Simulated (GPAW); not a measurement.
# 1T-SbSeBr monolayer in an electric field

Wanted: the out-of-plane polarisability of 1T-SbSeBr monolayer.

Main program and level: GPAW 26.7.0; GPAW, PAW setups; layer in a repeated cell with vacuum, relaxation of atoms and in-plane cell, in the first sound run; inputs show where later runs differ.

**1. The starting structure**

The cell holds 3 atoms: 1 Br, 1 Sb and 1 Se. Cell: a = 4.120 Å, b = 4.120 Å, c = 18.907 Å, α = 90.0°, β = 90.0°, γ = 120.0°. Vacuum lies along c.

**2. Relaxation**

The atoms are relaxed first, since the surface dipole, and with it the work function, follows the positions of the outer layers.

run.py

```python
import json
import numpy as np
from ase import Atoms
from ase.filters import FrechetCellFilter
from ase.optimize import BFGS
from gpaw import GPAW, PW

slab = Atoms(
    ['Br', 'Sb', 'Se'],
    positions=[
        [2.06000, 1.18934, 8.00000],
        [0.00000, 0.00000, 9.51336],
        [-0.00000, 2.37868, 10.90690]],
    cell=[[4.12, 0.0, 0.0], [-2.06, 3.56802, 0.0], [0.0, 0.0, 18.9069]],
    pbc=[True, True, True])

slab.calc = GPAW(mode=PW(600), xc='PBE', kpts={'size': (9, 9, 1), 'gamma': True},
                 occupations={'name': 'fermi-dirac', 'width': 0.05}, nbands='160%',
                 convergence={'density': 1e-05}, maxiter=200,
                 symmetry={'tolerance': 1e-3}, txt='slab.txt')
result = {}
# The in-plane cell is free; stress needs a cell that repeats along all three vectors
path = []
opt = BFGS(FrechetCellFilter(slab, mask=[1, 1, 0, 0, 0, 1]), maxstep=0.2)
opt.attach(lambda: path.append((slab.get_potential_energy(), slab.positions.tolist(), slab.get_forces().tolist())))
result['relaxed'] = bool(opt.run(fmax=0.02, steps=45))
result['path'] = path
result['cell'] = slab.cell.tolist()
print('in-plane lattice', slab.cell.cellpar().round(4)[[0, 1, 5]])
energy = slab.get_potential_energy()
fermi = slab.calc.get_fermi_level()
v = slab.calc.get_electrostatic_potential().mean((0, 1)) - fermi
n = slab.calc.get_pseudo_density().mean((0, 1))
L = slab.cell[2, 2]
z = np.arange(len(v)) * L / len(v)
low, high = slab.positions[:, 2].min(), slab.positions[:, 2].max()
below, above = np.interp([low - 5.8, high + 5.8], z, v)
slopes = [np.interp(x, z, np.gradient(v, z)) for x in (low - 5.8, high + 5.8)]
eps = np.array([[slab.calc.get_eigenvalues(k, s) for k in range(len(slab.calc.get_ibz_k_points()))]
                for s in range(slab.calc.get_number_of_spins())]) - fermi
top, bottom = eps[eps < 0].max(), eps[eps > 0].min()
dipole = slab.get_dipole_moment()[2]
print(f'energy {energy:.4f} eV, Fermi level {fermi:.4f} eV, dipole {dipole:.5f} e A')
print(f'potential 5.8 A off the faces, from the Fermi level: lower {below:.4f} eV, upper {above:.4f} eV')
print(f'slope of the potential there: lower {slopes[0]:.5f}, upper {slopes[1]:.5f} eV/A')
print(f'nearest levels on the mesh: {top:.4f} and {bottom:.4f} eV')
print('magnetic moment', round(slab.get_magnetic_moment(), 3))
result.update(energy=energy, fermi=fermi, dipole=dipole, below=below, above=above, slopes=slopes, edges=[top, bottom],
              z=z.tolist(), v=v.tolist(), n=n.tolist(), positions=slab.positions.tolist(),
              forces=slab.get_forces(apply_constraint=False).tolist(), moments=slab.get_magnetic_moments().tolist())
json.dump(result, open('result.json', 'w'))
```

Command:

```bash
$ OMP_NUM_THREADS=1 OPENBLAS_NUM_THREADS=1 python run.py
```

What it wrote:

```text
Step          Energy          fmax
BFGS:    0      -10.456288        1.750318
BFGS:    1      -10.540284        1.484133
BFGS:    2      -10.739136        0.414841
BFGS:    3      -10.749720        0.306435
BFGS:    4      -10.757578        0.368707
BFGS:    5      -10.772106        0.398496
BFGS:    6      -10.791583        0.329814
BFGS:    7      -10.806961        0.198230
BFGS:    8      -10.812994        0.089392
BFGS:    9      -10.813577        0.040564
BFGS:   10      -10.813638        0.026442
BFGS:   11      -10.813679        0.011274
in-plane lattice [  4.0738   4.0738 120.    ]
energy -10.8137 eV, Fermi level -2.1406 eV, dipole 0.05394 e A
potential 5.8 A off the faces, from the Fermi level: lower 5.4164 eV, upper 5.2770 eV
slope of the potential there: lower 0.03584, upper 0.03586 eV/A
nearest levels on the mesh: -0.6421 and 0.5427 eV
magnetic moment 0.0
```

Wall time 5.8 min (1 thread of Intel Xeon Platinum 8375C at 2.90GHz (Ice Lake), shared host); peak memory 0.42 GiB.

Numbers from this step:

| Property | Result |
| --- | --- |
| dipole along the normal | 0.05394 e·Å |
| levels nearest the Fermi level on the mesh | -0.6421, 0.5427 eV from the Fermi level |

The electrostatic potential energy of an electron (without an applied field's), less the Fermi level, planar mean by z:

z (Å), electrostatic potential energy of an electron (without an applied field's), less the Fermi level, planar mean (eV) and a bar from the least value:
```
        0        5.3 ##############################
        1        5.4 ##############################
        2        5.4 ##############################
        3        5.5 ##############################
        4        5.5 ##############################
        5        5.5 ##############################
        6        5.4 ##############################
        7        1.6 #######################
        8       -6.5 #########
        9       -4.7 ############
       10       -9.2 #####
       11      -11.9 
       12        2.4 #########################
       13        5.0 #############################
       14        5.2 #############################
       15        5.2 #############################
       16        5.2 ##############################
       17        5.3 ##############################
       18        5.3 ##############################
```

The pseudo valence density, planar mean oscillates, so the rows of the table below give means over windows of 1 Å about each position, cut where the curve ends. Its maxima inside the range that stand out by 2 % of the span (Å: e/Å³): 8.1: 0.305, 9.6: 1.10, 11.6: 0.259. Its minima: 8.8: 0.225, 11.2: 0.164.

Pseudo valence density, planar mean against z; means over each step:

```tsv
z (Å)	pseudo valence density, planar mean (e/Å³)
4	2.7e-5
5	6.2e-4
6	0.0149
7	0.180
8	0.280
9	0.442
10	0.638
11	0.249
12	0.133
13	0.0101
14	5.1e-4
15	2.7e-5
```

The relaxation lowered the energy of the cell by 0.357 eV (energies extrapolated to zero smearing; the optimiser's log prints free energies). The largest force left on a free atom is 0.011 eV/Å.

**3. The slab's potential**

The work function is the vacuum plateau of the electrostatic potential less the Fermi level; a dipole layer lets the two faces have plateaus of their own.

This step: GPAW, PAW setups; slab in vacuum (GPAW 26.7.0).

The cell differs from the one that the last finished run ended in (c 18.907 → 19.418 Å).

Changes to run.py since step 2:

```diff
@@ -3,4 +3,2 @@
 from ase import Atoms
-from ase.filters import FrechetCellFilter
-from ase.optimize import BFGS
 from gpaw import GPAW, PW
@@ -10,21 +8,14 @@
     positions=[
-        [2.06000, 1.18934, 8.00000],
-        [0.00000, 0.00000, 9.51336],
-        [-0.00000, 2.37868, 10.90690]],
-    cell=[[4.12, 0.0, 0.0], [-2.06, 3.56802, 0.0], [0.0, 0.0, 18.9069]],
-    pbc=[True, True, True])
+        [2.03688, 1.17599, 8.00000],
+        [0.00000, 0.00000, 9.88844],
+        [0.00000, 2.35198, 11.41798]],
+    cell=[[4.07376, 0.0, 0.0], [-2.03688, 3.52797, 0.0], [0.0, 0.0, 19.418]],
+    pbc=[True, True, False])
 
-slab.calc = GPAW(mode=PW(600), xc='PBE', kpts={'size': (9, 9, 1), 'gamma': True},
+slab.calc = GPAW(mode=PW(400), xc='PBE', kpts={'size': (9, 9, 1), 'gamma': True},
                  occupations={'name': 'fermi-dirac', 'width': 0.05}, nbands='160%',
                  convergence={'density': 1e-05}, maxiter=200,
+                 poissonsolver={'dipolelayer': 'xy'},
                  symmetry={'tolerance': 1e-3}, txt='slab.txt')
 result = {}
-# The in-plane cell is free; stress needs a cell that repeats along all three vectors
-path = []
-opt = BFGS(FrechetCellFilter(slab, mask=[1, 1, 0, 0, 0, 1]), maxstep=0.2)
-opt.attach(lambda: path.append((slab.get_potential_energy(), slab.positions.tolist(), slab.get_forces().tolist())))
-result['relaxed'] = bool(opt.run(fmax=0.02, steps=45))
-result['path'] = path
-result['cell'] = slab.cell.tolist()
-print('in-plane lattice', slab.cell.cellpar().round(4)[[0, 1, 5]])
 energy = slab.get_potential_energy()
```

What it wrote:

```text
energy -10.6743 eV, Fermi level -2.2273 eV, dipole 0.03882 e A
potential 5.8 A off the faces, from the Fermi level: lower 5.5940 eV, upper 5.1072 eV
slope of the potential there: lower -0.00005, upper 0.00006 eV/A
nearest levels on the mesh: -0.6436 and 0.5443 eV
magnetic moment 0.0
```

Run time: 15 s. Hardware: 1 thread; peak memory 0.22 GiB.

Numbers from this step:

```
dipole along the normal                    : 0.03882 e·Å
levels nearest the Fermi level on the mesh : -0.6436, 0.5443 eV from the Fermi level
upper work function                        : 5.107 eV
lower work function                        : 5.594 eV
upper ionisation energy                    : 5.751 eV
```

Table of electrostatic potential energy of an electron (without an applied field's), less the Fermi level, planar mean by z:

z (Å), electrostatic potential energy of an electron (without an applied field's), less the Fermi level, planar mean (eV) and a bar from the least value:
```
      0.0        5.4 ##############################
      0.5        5.6 ##############################
      1.0        5.6 ##############################
      1.5        5.6 ##############################
      2.0        5.6 ##############################
      2.5        5.6 ##############################
      3.0        5.6 ##############################
      3.5        5.6 ##############################
      4.0        5.6 ##############################
      4.5        5.6 ##############################
      5.0        5.6 ##############################
      5.5        5.6 ##############################
      6.0        5.5 ##############################
      6.5        5.3 #############################
      7.0        4.0 ############################
      7.5       -1.6 ###################
      8.0       -9.5 #######
      8.5       -3.2 ################
      9.0       -1.2 ####################
      9.5       -8.8 ########
     10.0      -13.8 
     10.5       -6.0 ############
     11.0       -6.9 ###########
     11.5      -11.8 ###
     12.0       -1.2 ####################
     12.5        3.6 ###########################
     13.0        4.8 #############################
     13.5        5.0 #############################
     14.0        5.1 #############################
     14.5        5.1 #############################
     15.0        5.1 #############################
     15.5        5.1 #############################
     16.0        5.1 #############################
     16.5        5.1 #############################
     17.0        5.1 #############################
     17.5        5.1 #############################
     18.0        5.1 #############################
     18.5        5.1 #############################
     19.0        5.1 #############################
```

The pseudo valence density, planar mean oscillates, so the rows of the table below give means over windows of 1 Å about each position, cut where the curve ends. Its maxima inside the range that stand out by 2 % of the span (Å: e/Å³): 8.4: 0.305, 9.9: 1.10, 11.9: 0.257. Its minima: 9.1: 0.226, 11.4: 0.154.

The pseudo valence density, planar mean by z; means over each step:

z (Å), pseudo valence density, planar mean (e/Å³) and a bar:
```
        4       0.00 
        5       0.00 
        6       0.01 
        7       0.11 ####
        8       0.28 ###########
        9       0.29 ###########
       10       0.77 ##############################
       11       0.29 ###########
       12       0.18 #######
       13       0.02 #
       14       0.00 
       15       0.00
```

The layer is gapped, so the Fermi level lies somewhere inside the gap, set by smearing and numerics, and these work functions are no property of the material; the band edges below the vacuum level are. The potential is flat to 5.8e-5 eV/Å where it is read, so the vacuum is wide enough.

**4. Field on**

A uniform field along the normal polarises the slab; the atoms stay fixed, so this is the electronic response alone.

Changes to run.py since step 3:

```diff
@@ -4,2 +4,3 @@
 from gpaw import GPAW, PW
+from gpaw.external import ConstantElectricField
 
@@ -18,2 +19,3 @@
                  poissonsolver={'dipolelayer': 'xy'},
+                 external=ConstantElectricField(-0.2, [0, 0, 1]),
                  symmetry={'tolerance': 1e-3}, txt='slab.txt')
```

What it wrote:

```text
energy -10.6749 eV, Fermi level -2.2425 eV, dipole -0.04537 e A
potential 5.8 A off the faces, from the Fermi level: lower 5.0854 eV, upper 5.6566 eV
slope of the potential there: lower -0.00003, upper 0.00005 eV/A
nearest levels on the mesh: -0.6477 and 0.5488 eV
magnetic moment 0.0
```

Wall time 36 s (1 thread); peak memory 0.33 GiB.

This step gave:

* dipole along the normal: -0.04537 e·Å
* levels nearest the Fermi level on the mesh: -0.6477, 0.5488 eV from the Fermi level
* potential below the slab, the applied field's own ramp left out: 5.085 eV from the Fermi level
* potential above the slab, the applied field's own ramp left out: 5.657 eV from the Fermi level

The electrostatic potential energy of an electron (without an applied field's), less the Fermi level, planar mean by z:

```tsv
z (Å)	electrostatic potential energy of an electron (without an applied field's), less the Fermi level, planar mean (eV)
0.0	5.37
0.5	5.09
1.0	5.09
1.5	5.09
2.0	5.09
2.5	5.09
3.0	5.09
3.5	5.09
4.0	5.09
4.5	5.08
5.0	5.08
5.5	5.07
6.0	5.02
6.5	4.77
7.0	3.52
7.5	-2.02
8.0	-9.77
8.5	-3.39
9.0	-1.30
9.5	-8.82
10.0	-13.8
10.5	-5.86
11.0	-6.63
11.5	-11.5
12.0	-0.728
12.5	4.10
13.0	5.29
13.5	5.57
14.0	5.64
14.5	5.65
15.0	5.66
15.5	5.66
16.0	5.66
16.5	5.66
17.0	5.66
17.5	5.66
18.0	5.66
18.5	5.66
19.0	5.65
```

Force by atom:

```tsv
atom	x (eV/Å)	y (eV/Å)	z (eV/Å)	size
Br1	0.0000	0.0000	0.0424	0.0424
Sb2	0.0000	0.0000	-0.0757	0.0757
Se3	0.0000	0.0000	0.0353	0.0353
```

The dipole is now -0.0454 e Å, against 0.039 in the run without a field.

**5. In a field**

Changes to run.py since step 4:

```diff
@@ -19,3 +19,3 @@
                  poissonsolver={'dipolelayer': 'xy'},
-                 external=ConstantElectricField(-0.2, [0, 0, 1]),
+                 external=ConstantElectricField(-0.1, [0, 0, 1]),
                  symmetry={'tolerance': 1e-3}, txt='slab.txt')
```

What it wrote:

```text
energy -10.6725 eV, Fermi level -2.2345 eV, dipole -0.00333 e A
potential 5.8 A off the faces, from the Fermi level: lower 5.3392 eV, upper 5.3811 eV
slope of the potential there: lower -0.00004, upper 0.00005 eV/A
nearest levels on the mesh: -0.6457 and 0.5466 eV
magnetic moment 0.0
```

It took 36 s on 1 thread; peak memory 0.33 GiB.

This step gave:

| Property | Result |
| --- | --- |
| dipole along the normal | -0.003326 e·Å |
| levels nearest the Fermi level on the mesh | -0.6457, 0.5466 eV from the Fermi level |
| potential below the slab, the applied field's own ramp left out | 5.339 eV from the Fermi level |
| potential above the slab, the applied field's own ramp left out | 5.381 eV from the Fermi level |

Electrostatic potential energy of an electron (without an applied field's), less the Fermi level, planar mean against z:

```tsv
z (Å)	electrostatic potential energy of an electron (without an applied field's), less the Fermi level, planar mean (eV)
0	5.36
1	5.34
2	5.34
3	5.34
4	5.34
5	5.34
6	5.28
7	3.75
8	-9.61
9	-1.23
10	-13.8
11	-6.75
12	-0.943
13	5.03
14	5.36
15	5.38
16	5.38
17	5.38
18	5.38
19	5.38
```

The dipole is now -0.00333 e Å, against 0.039 in the run without a field.

**6. Field on**

Changes to run.py since step 5:

```diff
@@ -19,3 +19,3 @@
                  poissonsolver={'dipolelayer': 'xy'},
-                 external=ConstantElectricField(-0.1, [0, 0, 1]),
+                 external=ConstantElectricField(-0.05, [0, 0, 1]),
                  symmetry={'tolerance': 1e-3}, txt='slab.txt')
```

What it wrote:

```text
energy -10.6728 eV, Fermi level -2.2308 eV, dipole 0.01768 e A
potential 5.8 A off the faces, from the Fermi level: lower 5.4665 eV, upper 5.2439 eV
slope of the potential there: lower -0.00004, upper 0.00005 eV/A
nearest levels on the mesh: -0.6447 and 0.5455 eV
magnetic moment 0.0
```

Elapsed: 37 s, on 1 thread; peak memory 0.32 GiB.

The electrostatic potential energy of an electron (without an applied field's), less the Fermi level, planar mean by z:

```tsv
z (Å)	electrostatic potential energy of an electron (without an applied field's), less the Fermi level, planar mean (eV)
0.0	5.36
0.5	5.47
1.0	5.47
1.5	5.47
2.0	5.47
2.5	5.47
3.0	5.47
3.5	5.47
4.0	5.47
4.5	5.47
5.0	5.46
5.5	5.45
6.0	5.40
6.5	5.14
7.0	3.86
7.5	-1.72
8.0	-9.53
8.5	-3.22
9.0	-1.20
9.5	-8.79
10.0	-13.8
10.5	-5.97
11.0	-6.82
11.5	-11.7
12.0	-1.05
12.5	3.73
13.0	4.90
13.5	5.16
14.0	5.22
14.5	5.24
15.0	5.24
15.5	5.24
16.0	5.24
16.5	5.24
17.0	5.24
17.5	5.24
18.0	5.24
18.5	5.24
19.0	5.25
```

**7. Field on**

Changes to run.py since step 6:

```diff
@@ -19,3 +19,3 @@
                  poissonsolver={'dipolelayer': 'xy'},
-                 external=ConstantElectricField(-0.05, [0, 0, 1]),
+                 external=ConstantElectricField(0.05, [0, 0, 1]),
                  symmetry={'tolerance': 1e-3}, txt='slab.txt')
```

What it wrote:

```text
energy -10.6767 eV, Fermi level -2.2239 eV, dipole 0.05963 e A
potential 5.8 A off the faces, from the Fermi level: lower 5.7216 eV, upper 4.9707 eV
slope of the potential there: lower -0.00004, upper 0.00004 eV/A
nearest levels on the mesh: -0.6426 and 0.5432 eV
magnetic moment 0.0
```

Run time: 37 s. Hardware: 1 thread; peak memory 0.33 GiB.

**8. In a field**

Changes to run.py since step 7:

```diff
@@ -19,3 +19,3 @@
                  poissonsolver={'dipolelayer': 'xy'},
-                 external=ConstantElectricField(0.05, [0, 0, 1]),
+                 external=ConstantElectricField(0.1, [0, 0, 1]),
                  symmetry={'tolerance': 1e-3}, txt='slab.txt')
```

What it wrote:

```text
energy -10.6802 eV, Fermi level -2.2208 eV, dipole 0.08060 e A
potential 5.8 A off the faces, from the Fermi level: lower 5.8495 eV, upper 4.8347 eV
slope of the potential there: lower -0.00004, upper 0.00004 eV/A
nearest levels on the mesh: -0.6416 and 0.5421 eV
magnetic moment 0.0
```

Elapsed: 36 s, on 1 thread; peak memory 0.33 GiB.

The dipole is now 0.0806 e Å, against 0.039 in the run without a field.

[end of part 1 of 2]

[Logs are printed without paths, hosts, clocks, repeated set-up lines and the standing remarks that a program may print on its own settings, such as how far it seeks lower states.]

[Hosts, paths, dates, database ids (printed as entryN), source tags and the programs' standing remarks are cut or masked in the printed files.]
